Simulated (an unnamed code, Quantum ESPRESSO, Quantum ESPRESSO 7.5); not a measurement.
**From contact to tunnelling: vacuum gaps between two Al(100) faces**

Wanted: T at the Fermi level along a series, and its decay constant, for vacuum gaps between two Al(100) faces.

Program: Quantum ESPRESSO 7.5. Level of theory: plane-wave DFT, LDA, GBRV ultrasoft pseudopotentials (cross-check by the unnamed code with PAW datasets). Results are calculated unless marked as measured.

## (1) Starting point

The cell holds 12 atoms: 12 Al. Cell: a = 2.857 Å, b = 2.857 Å, c = 27.220 Å, α = 90.0°, β = 90.0°, γ = 90.0°. It derives from Al. Regions: left lead, 6 atoms (6 Al); right lead, 6 atoms (6 Al). The structure is stacked along c, and the current runs across the ab planes.

## (2) Self-consistent run, 5 Å

One periodic cell holds a stretch of lead, the junction and more lead; the atoms stay as built.

Contents of j0.scf.in:

```
&control
  prefix = 'j0.scf'
  outdir = './out'
  pseudo_dir = './pseudo'
  calculation = 'scf'
  tprnfor = .true.
/
&system
  ibrav = 0
  nat = 12
  ntyp = 1
  ecutwfc = 40
  ecutrho = 200
  occupations = 'smearing'
  smearing = 'mv'
  degauss = 0.01
/
&electrons
  conv_thr = 1e-07
  mixing_beta = 0.25
  electron_maxstep = 120
  mixing_mode = 'local-TF'
/
ATOMIC_SPECIES
  Al  26.9815  al_lda_v1.uspp.F.UPF
CELL_PARAMETERS angstrom
  2.85671139599365 0.00000000000000 0.00000000000000
  0.00000000000000 2.85671139599365 0.00000000000000
  0.00000000000000 0.00000000000000 27.22000000000000
ATOMIC_POSITIONS crystal
  Al  0.000000000000 0.000000000000 0.000000000000
  Al  0.500000000000 0.500000000000 0.074210139603
  Al  0.000000000000 0.000000000000 0.148420279206
  Al  0.500000000000 0.500000000000 0.222630418810
  Al  0.000000000000 0.000000000000 0.296840558413
  Al  0.500000000000 0.500000000000 0.371050698016
  Al  0.000000000000 0.000000000000 0.554739162381
  Al  0.500000000000 0.500000000000 0.628949301984
  Al  0.000000000000 0.000000000000 0.703159441587
  Al  0.500000000000 0.500000000000 0.777369581190
  Al  0.000000000000 0.000000000000 0.851579720794
  Al  0.500000000000 0.500000000000 0.925789860397
K_POINTS automatic
  8 8 1 0 0 0
```

Run with:

```console
$ OMP_NUM_THREADS=1 mpirun -n 2 pw.x -nk 2 -in j0.scf.in > j0.scf.out
```

The log of the run:

```text
Program PWSCF v.7.5 starts
[citation notice left out]

     Parallel version (MPI & OpenMP), running on       2 processor cores
     Number of MPI processes:                 2
     Threads/MPI process:                     1

     MPI processes distributed on     1 nodes
[...]
Current dimensions of program PWSCF are:
     Max number of different atomic species (ntypx) = 10
     Max number of k-points (npk) =  40000
     Max angular momentum in pseudopotentials (lmaxx) =  4
     Message from routine setup:
     using ibrav=0 with symmetry is DISCOURAGED, use correct ibrav instead

     K-points division:     npool     =       2
     Subspace diagonalization in iterative solution of the eigenvalue problem:
     a serial algorithm will be used

     G-vector sticks info
     --------------------
     sticks:   dense  smooth     PW     G-vecs:    dense   smooth      PW
     Sum         465     373    121                71527    51227    9269

     Using Slab Decomposition

     bravais-lattice index     =            0
     lattice parameter (alat)  =       5.3984  a.u.
     unit-cell volume          =    1499.0546 (a.u.)^3
     number of atoms/cell      =           12
     number of atomic types    =            1
     number of electrons       =        36.00
     number of Kohn-Sham states=           22
     kinetic-energy cutoff     =      40.0000  Ry
     charge density cutoff     =     200.0000  Ry
     scf convergence threshold =      1.0E-07
     mixing beta               =       0.2500
     number of iterations used =            8  local-TF  mixing
     Exchange-correlation= SLA  PZ   NOGX NOGC
                           (   1   1   0   0   0   0   0)

     celldm(1)=   5.398402  celldm(2)=   0.000000  celldm(3)=   0.000000
     celldm(4)=   0.000000  celldm(5)=   0.000000  celldm(6)=   0.000000

     crystal axes: (cart. coord. in units of alat)
               a(1) = (   1.000000   0.000000   0.000000 )
               a(2) = (   0.000000   1.000000   0.000000 )
               a(3) = (   0.000000   0.000000   9.528439 )

     reciprocal axes: (cart. coord. in units 2 pi/alat)
               b(1) = (  1.000000  0.000000  0.000000 )
               b(2) = (  0.000000  1.000000  0.000000 )
               b(3) = (  0.000000  0.000000  0.104949 )

     PseudoPot. # 1 for Al read from file:
     ./pseudo/al_lda_v1.uspp.F.UPF
     Pseudo is Ultrasoft + core correction, Zval =  3.0
     Generated by new atomic code, or converted to UPF format
     Using radial grid of  893 points,  3 beta functions with:
                l(1) =   0
                l(2) =   1
                l(3) =   2
     Q(r) pseudized with  8 coefficients,  rinner =    0.900   0.900   0.900
                                                       0.900   0.900

     atomic species   valence    mass     pseudopotential
     Al                3.00    26.98150     Al( 1.00)

      8 Sym. Ops. (no inversion) found

   Cartesian axes

     site n.     atom                  positions (alat units)
         1        Al     tau(   1) = (   0.0000000   0.0000000   0.0000000  )
         2        Al     tau(   2) = (   0.5000000   0.5000000   0.7071068  )
         3        Al     tau(   3) = (   0.0000000   0.0000000   1.4142136  )
         4        Al     tau(   4) = (   0.5000000   0.5000000   2.1213203  )
         5        Al     tau(   5) = (   0.0000000   0.0000000   2.8284271  )
         6        Al     tau(   6) = (   0.5000000   0.5000000   3.5355339  )
         7        Al     tau(   7) = (   0.0000000   0.0000000   5.2857982  )
         8        Al     tau(   8) = (   0.5000000   0.5000000   5.9929050  )
         9        Al     tau(   9) = (   0.0000000   0.0000000   6.7000118  )
        10        Al     tau(  10) = (   0.5000000   0.5000000   7.4071186  )
        11        Al     tau(  11) = (   0.0000000   0.0000000   8.1142253  )
        12        Al     tau(  12) = (   0.5000000   0.5000000   8.8213321  )

     number of k points=    15  Marzari-Vanderbilt smearing, width (Ry)=  0.0100
                       cart. coord. in units 2pi/alat
        k(    1) = (   0.0000000   0.0000000   0.0000000), wk =   0.0312500
        k(    2) = (   0.0000000   0.1250000   0.0000000), wk =   0.1250000
        k(    3) = (   0.0000000   0.2500000   0.0000000), wk =   0.1250000
        k(    4) = (   0.0000000   0.3750000   0.0000000), wk =   0.1250000
        k(    5) = (   0.0000000  -0.5000000   0.0000000), wk =   0.0625000
        k(    6) = (   0.1250000   0.1250000   0.0000000), wk =   0.1250000
        k(    7) = (   0.1250000   0.2500000   0.0000000), wk =   0.2500000
        k(    8) = (   0.1250000   0.3750000   0.0000000), wk =   0.2500000
        k(    9) = (   0.1250000  -0.5000000   0.0000000), wk =   0.1250000
        k(   10) = (   0.2500000   0.2500000   0.0000000), wk =   0.1250000
[...]
k(   15) = (  -0.5000000  -0.5000000   0.0000000), wk =   0.0312500

     Dense  grid:    71527 G-vectors     FFT dimensions: (  25,  25, 240)

     Smooth grid:    51227 G-vectors     FFT dimensions: (  24,  24, 216)

     Estimated max dynamical RAM per process >     121.97 MB

     Estimated total dynamical RAM >     226.47 MB

     Initial potential from superposition of free atoms

     starting charge      35.9737, renormalised to      36.0000
     Starting wfcs are   48 randomized atomic wfcs

     total cpu time spent up to now is        3.0 secs

     per-process dynamical memory:    71.6 Mb

     Self-consistent Calculation

     iteration #  1     ecut=    40.00 Ry     beta= 0.25
     Davidson diagonalization with overlap
     ethr =  1.00E-02,  avg # of iterations =  2.6

     total cpu time spent up to now is        7.8 secs

     total energy              =     -79.67939240 Ry
     estimated scf accuracy    <       0.99748683 Ry

     iteration #  2     ecut=    40.00 Ry     beta= 0.25
[...]
total energy              =     -79.61081942 Ry
     estimated scf accuracy    <       0.69772680 Ry

     iteration #  3     ecut=    40.00 Ry     beta= 0.25
[...]
total energy              =     -79.63814020 Ry
     estimated scf accuracy    <       0.00707169 Ry

     iteration #  4     ecut=    40.00 Ry     beta= 0.25
[...]
c_bands:  1 eigenvalues not converged
[...]
total energy              =     -79.64202935 Ry
     estimated scf accuracy    <       0.02635477 Ry

     iteration #  5     ecut=    40.00 Ry     beta= 0.25
[...]
negative rho (up, down):  2.713E-04 0.000E+00

[...]
total energy              =     -79.64040575 Ry
     estimated scf accuracy    <       0.00844478 Ry

     iteration #  6     ecut=    40.00 Ry     beta= 0.25
[...]
negative rho (up, down):  5.597E-05 0.000E+00

[...]
total energy              =     -79.64146672 Ry
     estimated scf accuracy    <       0.00581234 Ry

     iteration #  7     ecut=    40.00 Ry     beta= 0.25
[...]
total energy              =     -79.64138852 Ry
     estimated scf accuracy    <       0.00272680 Ry

     iteration #  8     ecut=    40.00 Ry     beta= 0.25
[...]
total energy              =     -79.64140462 Ry
     estimated scf accuracy    <       0.00051381 Ry

     iteration #  9     ecut=    40.00 Ry     beta= 0.25
[...]
total energy              =     -79.64142634 Ry
     estimated scf accuracy    <       0.00001219 Ry

     iteration # 10     ecut=    40.00 Ry     beta= 0.25
[...]
total energy              =     -79.64143017 Ry
     estimated scf accuracy    <       0.00000486 Ry

     iteration # 11     ecut=    40.00 Ry     beta= 0.25
[...]
negative rho (up, down):  7.814E-07 0.000E+00

[...]
total energy              =     -79.64143304 Ry
     estimated scf accuracy    <       0.00000732 Ry

     iteration # 12     ecut=    40.00 Ry     beta= 0.25
[...]
negative rho (up, down):  6.411E-07 0.000E+00

[...]
total energy              =     -79.64145105 Ry
     estimated scf accuracy    <       0.00028086 Ry

     iteration # 13     ecut=    40.00 Ry     beta= 0.25
[...]
negative rho (up, down):  6.269E-07 0.000E+00

[...]
total energy              =     -79.64145859 Ry
     estimated scf accuracy    <       0.00039110 Ry

     iteration # 14     ecut=    40.00 Ry     beta= 0.25
[...]
negative rho (up, down):  5.794E-07 0.000E+00

[...]
total energy              =     -79.64148353 Ry
     estimated scf accuracy    <       0.00052495 Ry

     iteration # 15     ecut=    40.00 Ry     beta= 0.25
[...]
negative rho (up, down):  5.236E-07 0.000E+00

[...]
total energy              =     -79.64151296 Ry
     estimated scf accuracy    <       0.00101096 Ry

     iteration # 16     ecut=    40.00 Ry     beta= 0.25
[...]
negative rho (up, down):  6.349E-07 0.000E+00

[...]
total energy              =     -79.64141449 Ry
     estimated scf accuracy    <       0.00146633 Ry

     iteration # 17     ecut=    40.00 Ry     beta= 0.25
[...]
negative rho (up, down):  7.925E-07 0.000E+00

[...]
total energy              =     -79.64139718 Ry
     estimated scf accuracy    <       0.00024197 Ry

     iteration # 18     ecut=    40.00 Ry     beta= 0.25
[...]
negative rho (up, down):  7.158E-07 0.000E+00

[...]
total energy              =     -79.64142159 Ry
     estimated scf accuracy    <       0.00016081 Ry

     iteration # 19     ecut=    40.00 Ry     beta= 0.25
[...]
c_bands:  2 eigenvalues not converged
[...]
negative rho (up, down):  7.316E-07 0.000E+00

[...]
total energy              =     -79.64142932 Ry
     estimated scf accuracy    <       0.00000070 Ry

     iteration # 20     ecut=    40.00 Ry     beta= 0.25
[...]
c_bands:  2 eigenvalues not converged
[...]
negative rho (up, down):  7.674E-07 0.000E+00

[...]
End of self-consistent calculation

          k = 0.0000 0.0000 0.0000 (  6479 PWs)   bands (ev):

    -4.6896  -4.4938  -4.1945  -3.7772  -3.2857  -2.6323  -1.8937  -1.0314
    -0.1284   0.9599   1.9971   3.4672   3.8066   5.9590   6.9176   8.9050
     9.4055  11.8055  11.9535  11.9535  11.9964  12.0845

          k = 0.0000 0.1250 0.0000 (  6451 PWs)   bands (ev):

    -4.4069  -4.2114  -3.9126  -3.4959  -3.0053  -2.3529  -1.6155  -0.7546
     0.1469   1.2331   2.2687   3.7369   4.0709   6.2200   7.1753   8.5203
     8.7038   8.8830   9.2503   9.3146   9.7094   9.7981

          k = 0.0000 0.2500 0.0000 (  6445 PWs)   bands (ev):

    -3.5618  -3.3671  -3.0697  -2.6551  -2.1669  -1.5178  -0.7839   0.0726
     0.9697   2.0492   3.0788   4.5245   4.8598   5.1748   5.3474   5.6321
     6.0260   6.4872   7.0435   7.1050   7.8109   8.0066

          k = 0.0000 0.3750 0.0000 (  6409 PWs)   bands (ev):

    -2.1629  -1.9697  -1.6747  -1.2635  -0.7796  -0.1360   0.5915   1.4391
     2.2251   2.3089   2.4333   2.7011   3.1123   3.4072   3.5815   4.1939
     4.4375   4.9107   5.7268   5.8683   6.1986   6.6411

          k = 0.0000-0.5000 0.0000 (  6370 PWs)   bands (ev):

    -0.2257  -0.2257  -0.0348  -0.0348   0.2565   0.2565   0.6620   0.6620
     1.1391   1.1391   1.7834   1.7834   2.5025   2.5025   3.3373   3.3373
     4.2191   4.2191   5.2738   5.2738   6.2941   6.2941

          k = 0.1250 0.1250 0.0000 (  6441 PWs)   bands (ev):

    -4.1248  -3.9295  -3.6311  -3.2152  -2.7254  -2.0740  -1.3378  -0.4784
     0.4217   1.5059   2.5399   4.0060   4.3352   6.4819   7.4371   8.2333
     8.4140   8.6912   9.0737   9.3330   9.5263   9.6447

[...]
the Fermi energy is     6.4108 ev

!    total energy              =     -79.64142939 Ry
     estimated scf accuracy    <       0.00000002 Ry
     smearing contrib. (-TS)   =       0.00022795 Ry
     internal energy E=F+TS    =     -79.64165734 Ry

     The total energy is F=E-TS. E is the sum of the following terms:
     one-electron contribution =     -22.05022191 Ry
     hartree contribution      =      27.31954783 Ry
     xc contribution           =     -50.51972911 Ry
     ewald contribution        =     -34.39125415 Ry

     convergence has been achieved in  20 iterations

     negative rho (up, down):  7.674E-07 0.000E+00

     Forces acting on atoms (cartesian axes, Ry/au):

     atom    1 type  1   force =     0.00000000    0.00000000    0.00618744
     atom    2 type  1   force =     0.00000000    0.00000000    0.00009890
     atom    3 type  1   force =     0.00000000    0.00000000   -0.00477670
     atom    4 type  1   force =     0.00000000    0.00000000    0.00570544
     atom    5 type  1   force =     0.00000000    0.00000000   -0.00585078
     atom    6 type  1   force =     0.00000000    0.00000000   -0.00173419
     atom    7 type  1   force =     0.00000000    0.00000000    0.00173473
     atom    8 type  1   force =     0.00000000    0.00000000    0.00584882
     atom    9 type  1   force =     0.00000000    0.00000000   -0.00570242
     atom   10 type  1   force =     0.00000000    0.00000000    0.00478141
     atom   11 type  1   force =     0.00000000    0.00000000   -0.00010787
     atom   12 type  1   force =     0.00000000    0.00000000   -0.00618478

     Total force =     0.016179     Total SCF correction =     0.000172

[...]
=------------------------------------------------------------------------------=
   JOB DONE.
=------------------------------------------------------------------------------=
```

Run time: 93 s. Hardware: 2 MPI ranks of Arm Neoverse N1, shared host; peak memory 0.28 GiB.

This step gave:

```
free energy  : -1083.5768 eV
Fermi energy : 6.411 eV
```

The run needed 20 iterations to bring the estimated error under 1e-07 Ry; the largest force on any atom, held or free, is 0.16 eV/Å.

(Continued in part 2 of 5.)

[Logs are printed without paths, hosts, clocks, repeated set-up lines and the standing remarks that a program may print on its own settings, such as how far it seeks lower states.]

[Hosts, paths, dates, database ids (printed as entryN), source tags and the programs' standing remarks are cut or masked in the printed files.]

[Maps of the electrostatic potential energy from the unnamed code leave out the sawtooth potential of an applied field or a dipole correction, so their vacuum need not be flat; planar profiles and work functions include it.]
